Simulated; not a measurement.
# Lattice dynamics of AlH3 (model cell, started as ReO3 type), part 2 of 2

Aim: the phonons of AlH3 (model cell, started as ReO3 type) at a cell relaxed beforehand at this level. After the zone centre comes a 4×4×4 q mesh on a 12×12×12 k mesh.

DFT PBEsol, scalar-relativistic, plane waves, PAW.

So far. Step 2 (Zone-centre response): Before it was imposed, the acoustic sum rule was missed by 1.6e-4 eV/Å² and the charge sum rule by 2.4e-6 e. Small misses are needed for a sound result but don't prove that mesh and cutoff are converged. The lowest optical mode is real, 492 cm⁻¹.

The structure was built from a prototype and need not be the compound's stable phase.

**3. Phonons on a q mesh**

Stability and thermal properties need the whole zone. Linear response on a 4×4×4 q mesh gives force constants as far as a supercell of that size would, and the tensors from the zone-centre run are typed in so that the long-range dipole term is interpolated apart.

The input, input.yaml:

```yaml
crystal:
  lattice:
    - [3.4120061138, 0.0, 0.0]
    - [0.0, 3.4120061138, 0.0]
    - [0.0, 0.0, 3.4120061138]
  atoms:
    - { symbol: Al, position: [0.0, 0.0, 0.0] }
    - { symbol: H, position: [0.5, 0.0, 0.0] }
    - { symbol: H, position: [0.0, 0.5, 0.0] }
    - { symbol: H, position: [0.0, 0.0, 0.5] }
kpoints:
  mp_grid: { grid: [12, 12, 12] }
hamiltonian:
  xc: pbesol
scf:
  occupations: { method: fixed }
output:
  eigenvalues: true
phonons:
  method: dfpt
  qmesh: [4, 4, 4]
  temperatures: { t_max: 1000, t_step: 50 }
  qpath:
    path:
      - [[0.0, 0.0, 0.0], [0.0, 0.5, 0.0], [0.5, 0.5, 0.0], [0.0, 0.0, 0.0], [0.5, 0.5, 0.5], [0.0, 0.5, 0.0]]
      - [[0.5, 0.5, 0.5], [0.5, 0.5, 0.0]]
    npoints: 10
  non_analytic_term:
    high_frequency_dielectric_tensor: [[4.0558, 0.0, 0.0], [0.0, 4.0558, 0.0], [0.0, 0.0, 4.0558]]
    born_effective_charges:
      - { species: Al, tensor: [[2.795, 0.0, 0.0], [0.0, 2.795, 0.0], [0.0, 0.0, 2.795]] }
      - { species: H, tensor: [[-1.6177, 0.0, 0.0], [0.0, -0.5887, 0.0], [0.0, 0.0, -0.5887]] }
      - { species: H, tensor: [[-0.5887, 0.0, 0.0], [0.0, -1.6177, 0.0], [0.0, 0.0, -0.5887]] }
      - { species: H, tensor: [[-0.5887, 0.0, 0.0], [0.0, -0.5887, 0.0], [0.0, 0.0, -1.6177]] }
    source: "zone-centre run at this cell"
```

Launch:

```console
$ dft run input.yaml --threads 4 --pin off --max-ram 7168MiB --backend cpu --events-out ev --progress --plain --runs-dir out
```

Numbers of over 12 decimals in the logs are rounded to 6 here.

Output:

```text
[...]
Crystal: 4 atoms, lattice volume = 39.722 Å³
Basis set: ecut = 420 eV, 751 PW (Γ), exchange–correlation on 48×48×48 points (8 copies of the dense FFT grid, shifted against one another)
Bands: 7, of which v1, the nominal top of the filled ones, is band 3 counted from 1 (2 counted from 0)
Symmetry: 48 space group operations
k-points: 84 of 1728
[...]
SCF iter   1: F=—  HF=-571.346057 eV  |F-HF|=—  |Δ(HF+E_count)|=         —  Δρ=7.59e-3  dr2=1.51e-2  ethr=1.77e-3  ⟨swp⟩=4.3  Hψ=4336  notcnv=0  defer=137
[...]
SCF iter   7: F=-571.341705 eV  HF=-571.341705 eV  |F-HF|=0.00e0  |Δ(HF+E_count)|=  1.50e-11  Δρ=1.71e-8  dr2=6.84e-14  ethr=1.00e-12  ⟨swp⟩=6.8  Hψ=3138  notcnv=0
SCF 1 converged in 7 iterations: F = -571.341705 eV  dr2 = 6.84e-14
[...]
NSCF: frozen V_eff on 84 k-points
[...]
DFPT response loops at q = (0, 0, 0) (fractional): preconditioner auto → none (the input reference at scf.mixing.eps_inf says where Resta's filter doesn't serve); β = 0.50; Broyden in place of MSR1
[...]
SCF converged after 7 iterations
Free energy (F): -571.341705 eV
[...]
Internal energy: -571.341705 eV  (E = F + TS)
E sigma→0 (E₀):  -571.341705 eV
Fermi energy:    0.728612 eV
[...]
--- Band table (eV; the first three rows and the last of 84) ---
[...]
--- Phonons (Γ-DFPT): 3 representative perturbations + reference (Σ response iterations 10) ---
  ASR residual: 8.009e-5 → 0.000e0 eV/Å²; symmetrization residual: 5.766e-8 eV/Å²
  ASR residual per site (eV/Å²): 8.01e-5 4.22e-5 4.22e-5 4.22e-5
[...]
--- Phonons (arbitrary-q DFPT): 10 irreducible q on the 4×4×4 mesh ---
  q = [0.0000, 0.0000, 0.0000] (star 1, of the zone-centre solve; hermiticity 9.43e-9, symmetrization 3.49e-15): -0.00 0.00 0.00 492.27 492.27 492.27 571.66 571.66 571.66 1863.63 1863.63 1863.63
  q = [0.0000, 0.0000, 0.2500] (star 6, 7 solved perturbations in 3612 linear systems a pass and spin channel, the states on 588 of 1728 k-point pairs; hermiticity 1.14e-8, symmetrization 3.39e-15): 103.27 103.27 248.02 516.32 516.32 582.19 582.19 591.26 762.54 1867.31 1867.31 2047.54
[...]
q = [0.0000, 0.2500, -0.5000] (star 12, 12 solved perturbations on 588 of 1728 k-point pairs; hermiticity 8.60e-9, symmetrization 1.09e-10): 163.29 242.41 287.73 397.36 571.82 598.10 615.50 683.55 795.59 1704.88 1874.05 2084.69
[...]
sum rule: each row above includes the acoustic sum rule's correction from the zone centre's row sums; it moved no ω² by more than (3.38 cm⁻¹)²
  mesh force constants: q→R imaginary residual 3.09e-43; ASR residual 8.009e-5 → 0.000e0 eV/Å²; symmetrization residual 1.599e-14 eV/Å²
  interpolated dispersion: 63 rows × 12 modes
  density of states and harmonic sums: on the 20×20×20 q-mesh, interpolated from the force constants of a 4×4×4 supercell (with the dipole–dipole term of supplied tensors)
  largest difference from the sums on the solved wave vectors: F 4.29e-3 eV, S 1.32e-5 and C_V 9.29e-6 eV/K
  zero-point energy: 0.608012 eV/cell   skipped modes (ω ≤ 0): 122, of them read as no rigid motion or as one in doubt: 119 (3.400e-1 modes/cell left out, lowest -314.74 cm⁻¹)   left out of the sums: 2.84e-2 of the cell's modes: C_V's classical limit lies that fraction below 3 k_B per atom; for a crystal, a wire or a layer, F and S can be off by more, and a phonons.interpolated_qmesh denser along its periods is the remedy for the sampling
```

It took 91 s on 4 threads of Arm Neoverse V2, shared host; peak memory 1.2 GiB.

Numbers from this step:

| Item | Value |
| --- | --- |
| gap on the k-mesh | 0.4982 eV |
| sum-rule residual before enforcement | 8.01e-5 eV/Å² |
| lowest frequency on the path | -314.7 cm⁻¹ |
| highest frequency on the path or at a solved wavevector | 2152 cm⁻¹ |
| lowest mode on the q mesh (acoustic modes at Γ apart) | -314.7 cm⁻¹ |

Frequencies (cm⁻¹) solved at each irreducible wavevector; negative means imaginary. Frequencies by wavevector, by row:

| q in reciprocal lattice units | star | mode 1 | mode 2 | mode 3 | mode 4 | mode 10 | mode 11 | mode 12 |
| --- | --- | --- | --- | --- | --- | --- | --- | --- |
| 0 0 0 | 1 | 0 | 0 | 0 | 492.3 | 1864 | 1864 | 1864 |
| 0 0 0.25 | 6 | 103.3 | 103.3 | 248 | 516.3 | 1867 | 1867 | 2048 |
| 0 0 -0.5 | 3 | 139.9 | 139.9 | 353.8 | 538 | 1871 | 1871 | 2036 |
| 0 0.25 0.25 | 12 | 139.7 | 219.2 | 281.8 | 403 | 1759 | 1871 | 2081 |
| 0 0.25 -0.5 | 12 | 163.3 | 242.4 | 287.7 | 397.4 | 1705 | 1874 | 2085 |
| 0 -0.5 -0.5 | 3 | -314.2 | 180.3 | 378.4 | 378.4 | 1515 | 1878 | 2100 |
| 0.25 0.25 0.25 | 8 | 227 | 227 | 322 | 354.8 | 1761 | 1761 | 2111 |
| 0.25 0.25 -0.5 | 12 | 222.1 | 247.5 | 253.1 | 322.9 | 1686 | 1763 | 2120 |
| 0.25 -0.5 -0.5 | 6 | -314.6 | 233 | 233 | 324.6 | 1552 | 1745 | 2135 |
| -0.5 -0.5 -0.5 | 1 | -314.7 | -314.7 | -314.7 | 430.9 | 1584 | 1584 | 2152 |

Interpolated from a 4×4×4 q mesh, with the LO-TO term (at Γ the limit along the path; where Γ stands inside the path, tables give the limit on arrival). Phonon branches along the path, in cm⁻¹:

| point | branch 1 | branch 2 | branch 3 | branch 4 | branch 9 | branch 10 | branch 11 | branch 12 |
| --- | --- | --- | --- | --- | --- | --- | --- | --- |
| Γ | 0 | 0 | 0 | 492 | 757 | 1864 | 1864 | 2058 |
| halfway | 103 | 103 | 248 | 516 | 762 | 1867 | 1867 | 2048 |
| X | 140 | 140 | 354 | 538 | 768 | 1871 | 1871 | 2036 |
| halfway | 163 | 242 | 288 | 397 | 796 | 1705 | 1874 | 2085 |
| M | -314 | 180 | 378 | 378 | 824 | 1515 | 1878 | 2100 |
| halfway | 140 | 219 | 282 | 403 | 780 | 1759 | 1871 | 2081 |
| Γ | 0 | 0 | 0 | 492 | 757 | 1864 | 1864 | 2058 |
| halfway | 227 | 227 | 322 | 355 | 788 | 1761 | 1761 | 2111 |
| R | -315 | -315 | -315 | 431 | 815 | 1584 | 1584 | 2152 |
| halfway | 222 | 248 | 253 | 323 | 801 | 1686 | 1763 | 2120 |
| X | 140 | 140 | 354 | 538 | 768 | 1871 | 1871 | 2036 |
| jump to R | -315 | -315 | -315 | 431 | 815 | 1584 | 1584 | 2152 |
| halfway | -315 | 233 | 233 | 325 | 820 | 1552 | 1745 | 2135 |
| M | -314 | 180 | 378 | 378 | 824 | 1515 | 1878 | 2100 |

The phonon density of states has structure finer than the step of the table below, so its rows give means over 100 cm⁻¹, whole bins alone (the curve runs from -310 to 2150 cm⁻¹). Peaks (cm⁻¹: height): 230.0: 0.0155, 310.0: 0.0151, 530.0: 0.0159, 590.0: 0.0154, 790.0: 0.0226, 1870.0: 0.0175, 2090.0: 0.0153.

Tetrahedra on a 20×20×20 mesh, mean over bins of 20 cm-1. Interpolated from a 4×4×4 q mesh. Table of phonon density of states by wavenumber; means over each step:

| wavenumber (cm⁻¹) | phonon density of states (1/cm⁻¹/cell) |
| --- | --- |
| -200 | 0.00140 |
| -100 | 6.8e-4 |
| 0 | 7.3e-4 |
| 100 | 0.00425 |
| 200 | 0.0129 |
| 300 | 0.0104 |
| 400 | 0.00944 |
| 500 | 0.0142 |
| 600 | 0.0107 |
| 700 | 0.0105 |
| 800 | 0.0136 |
| 900 | 0 |
| 1000 | 0 |
| 1100 | 0 |
| 1200 | 0 |
| 1300 | 0 |
| 1400 | 0 |
| 1500 | 2.4e-4 |
| 1600 | 0.00277 |
| 1700 | 0.00416 |
| 1800 | 0.00791 |
| 1900 | 0.00491 |
| 2000 | 3.9e-4 |
| 2100 | 0.00939 |

The partial phonon density of states has structure finer than the step of the table below, so its rows give means over 100 cm⁻¹, whole bins alone (the curve runs from -318 to 2226 cm⁻¹). Peaks (cm⁻¹: height): Al 178.0: 0.0101, 322.0: 0.00993; H 530.0: 0.0141, 786.0: 0.0198, 1858.0: 0.0135, 2098.0: 0.0124.

Phonopy on the run's constants, 17x17x17 mesh, Gaussian sigma 18.2 cm-1. Interpolated from a 4×4×4 q mesh. Partial phonon density of states against wavenumber; means over each step; values in 1/cm⁻¹/cell:

| wavenumber (cm⁻¹) | Al | H |
| --- | --- | --- |
| -200 | 4.9e-5 | 0.00156 |
| -100 | 2.6e-5 | 4.9e-4 |
| 0 | 1.1e-4 | 2.1e-4 |
| 100 | 0.00325 | 0.00141 |
| 200 | 0.00936 | 0.00269 |
| 300 | 0.00806 | 0.00295 |
| 400 | 0.00580 | 0.00388 |
| 500 | 0.00222 | 0.0116 |
| 600 | 2.9e-4 | 0.0108 |
| 700 | 2.4e-4 | 0.0105 |
| 800 | 2.8e-4 | 0.0129 |
| 900 | 0 | 1.1e-4 |
| 1000 | 0 | 0 |
| 1100 | 0 | 0 |
| 1200 | 0 | 0 |
| 1300 | 0 | 0 |
| 1400 | 0 | 0 |
| 1500 | 0 | 3.3e-4 |
| 1600 | 8.0e-7 | 0.00271 |
| 1700 | 1.6e-5 | 0.00417 |
| 1800 | 9.3e-5 | 0.00797 |
| 1900 | 7.9e-5 | 0.00463 |
| 2000 | 8.0e-6 | 7.3e-4 |
| 2100 | 9.0e-5 | 0.00870 |

Symmetry leaves 10 wavevectors to solve. The lowest mode among them, the acoustic zeros apart, lies at q = (-0.5, -0.5, -0.5) and is imaginary, 314.7i cm⁻¹, so the energy falls along it.

**4. Isotope substitution**

An isotope changes the mass and not the force constants, so no new electronic calculation is needed; the shifts show which modes move this element.

The same force constants with the mass of H changed from 1.008 to 2.014 u (phonopy, no LO-TO term). Both lists are sorted by frequency; levels can cross, so a row need not hold one and the same mode. Modes under 3 cm⁻¹ are left out. Isotope shifts, by row, the first 40 of 45 rows:

| q | rank | natural mass (cm⁻¹) | changed mass (cm⁻¹) |
| --- | --- | --- | --- |
| 0 0 0 | 4 | 492.3 | 361.9 |
| 0 0 0 | 5 | 492.3 | 361.9 |
| 0 0 0 | 6 | 492.3 | 361.9 |
| 0 0 0 | 7 | 571.7 | 404.4 |
| 0 0 0 | 8 | 571.7 | 404.4 |
| 0 0 0 | 9 | 571.7 | 404.4 |
| 0 0 0 | 10 | 1864 | 1331 |
| 0 0 0 | 11 | 1864 | 1331 |
| 0 0 0 | 12 | 1864 | 1331 |
| 0 0 0.25 | 1 | 103.3 | 99.89 |
| 0 0 0.25 | 2 | 103.3 | 99.89 |
| 0 0 0.25 | 3 | 248 | 236.5 |
| 0 0 0.25 | 4 | 516.3 | 374.1 |
| 0 0 0.25 | 5 | 516.3 | 374.1 |
| 0 0 0.25 | 6 | 582.2 | 411.9 |
| 0 0 0.25 | 7 | 582.2 | 411.9 |
| 0 0 0.25 | 8 | 591.3 | 418.3 |
| 0 0 0.25 | 9 | 762.5 | 561 |
| 0 0 0.25 | 10 | 1867 | 1333 |
| 0 0 0.25 | 11 | 1867 | 1333 |
| 0 0 0.25 | 12 | 2048 | 1461 |
| 0 0 -0.5 | 1 | 139.9 | 136.8 |
| 0 0 -0.5 | 2 | 139.9 | 136.8 |
| 0 0 -0.5 | 3 | 353.8 | 336 |
| 0 0 -0.5 | 4 | 538 | 385.5 |
| 0 0 -0.5 | 5 | 538 | 385.5 |
| 0 0 -0.5 | 6 | 591.4 | 418.4 |
| 0 0 -0.5 | 7 | 591.4 | 418.4 |
| 0 0 -0.5 | 8 | 605.5 | 428.4 |
| 0 0 -0.5 | 9 | 767.7 | 571.8 |
| 0 0 -0.5 | 10 | 1871 | 1335 |
| 0 0 -0.5 | 11 | 1871 | 1335 |
| 0 0 -0.5 | 12 | 2036 | 1441 |
| 0 0.25 0.25 | 1 | 139.7 | 136.8 |
| 0 0.25 0.25 | 2 | 219.2 | 189.1 |
| 0 0.25 0.25 | 3 | 281.8 | 269.6 |
| 0 0.25 0.25 | 4 | 403 | 317.4 |
| 0 0.25 0.25 | 5 | 547.6 | 392.2 |
| 0 0.25 0.25 | 6 | 587.3 | 415.5 |
| 0 0.25 0.25 | 7 | 590.1 | 432.8 |

A mode of this element alone would shift by -29.26 %. The highest zone-centre frequency without the field goes from 1863.6 to 1331.2 cm⁻¹ (-28.6 %). The product of the frequency ratios over all optical modes at Γ is 0.051; the product rule, (m/m′)^(3k/2) (M′/M)^(3/2) with k = 3 such atoms and M the mass of the cell, gives 0.051.

**5. What came out**

```json
{"space group (within 0.01 Å)": "Pm-3m", "volume per atom": "9.93 Å³", "gap on the k-mesh": "0.498 eV", "highest optical mode at the zone centre (no LO-TO term)": "1864 cm⁻¹", "top of the zone-centre spectrum with the field": "2058 cm⁻¹", "lowest optical zone-centre mode": "492 cm⁻¹", "mean high-frequency dielectric constant": "4.06", "mean static dielectric constant": "11.7", "largest Born charge (third of the trace)": "2.79 e", "lowest mode on the q mesh (acoustic modes at Γ apart)": "-315 cm⁻¹", "highest frequency on the path or at a solved wavevector": "2152 cm⁻¹", "imaginary modes on the 4×4×4 q mesh": "yes"}
```

In words: Modes are clearly imaginary (beyond 10i cm⁻¹) at 3 of the 10 irreducible wavevectors, most at q = (-0.5, -0.5, -0.5) (314.7i cm⁻¹), so this structure is not a minimum of the energy. Without the field, the optical modes at Γ span 492 to 1864 cm⁻¹. The highest mode in this list at Γ, 1863.6 cm⁻¹, is mostly motion of H (98 % of the kinetic energy). With the macroscopic field of the longitudinal modes the top of the zone-centre spectrum lies at 2058 cm⁻¹, against 1864 cm⁻¹ without it. Lattice motion raises the mean dielectric constant from 4.056 to 11.69. The strongest infrared line is at 1864 cm⁻¹. No mode is Raman active to first order. The starting cell was built on a prototype and not taken from a measurement, so the phase need not exist. These are harmonic frequencies at zero temperature: anharmonic shifts, linewidths and thermal expansion are left out.

[Logs are printed without paths, hosts, clocks, repeated set-up lines and the standing remarks that a program may print on its own settings, such as how far it seeks lower states.]

[Hosts, paths, dates, database ids (printed as entryN), source tags and the programs' standing remarks are cut or masked in the printed files.]
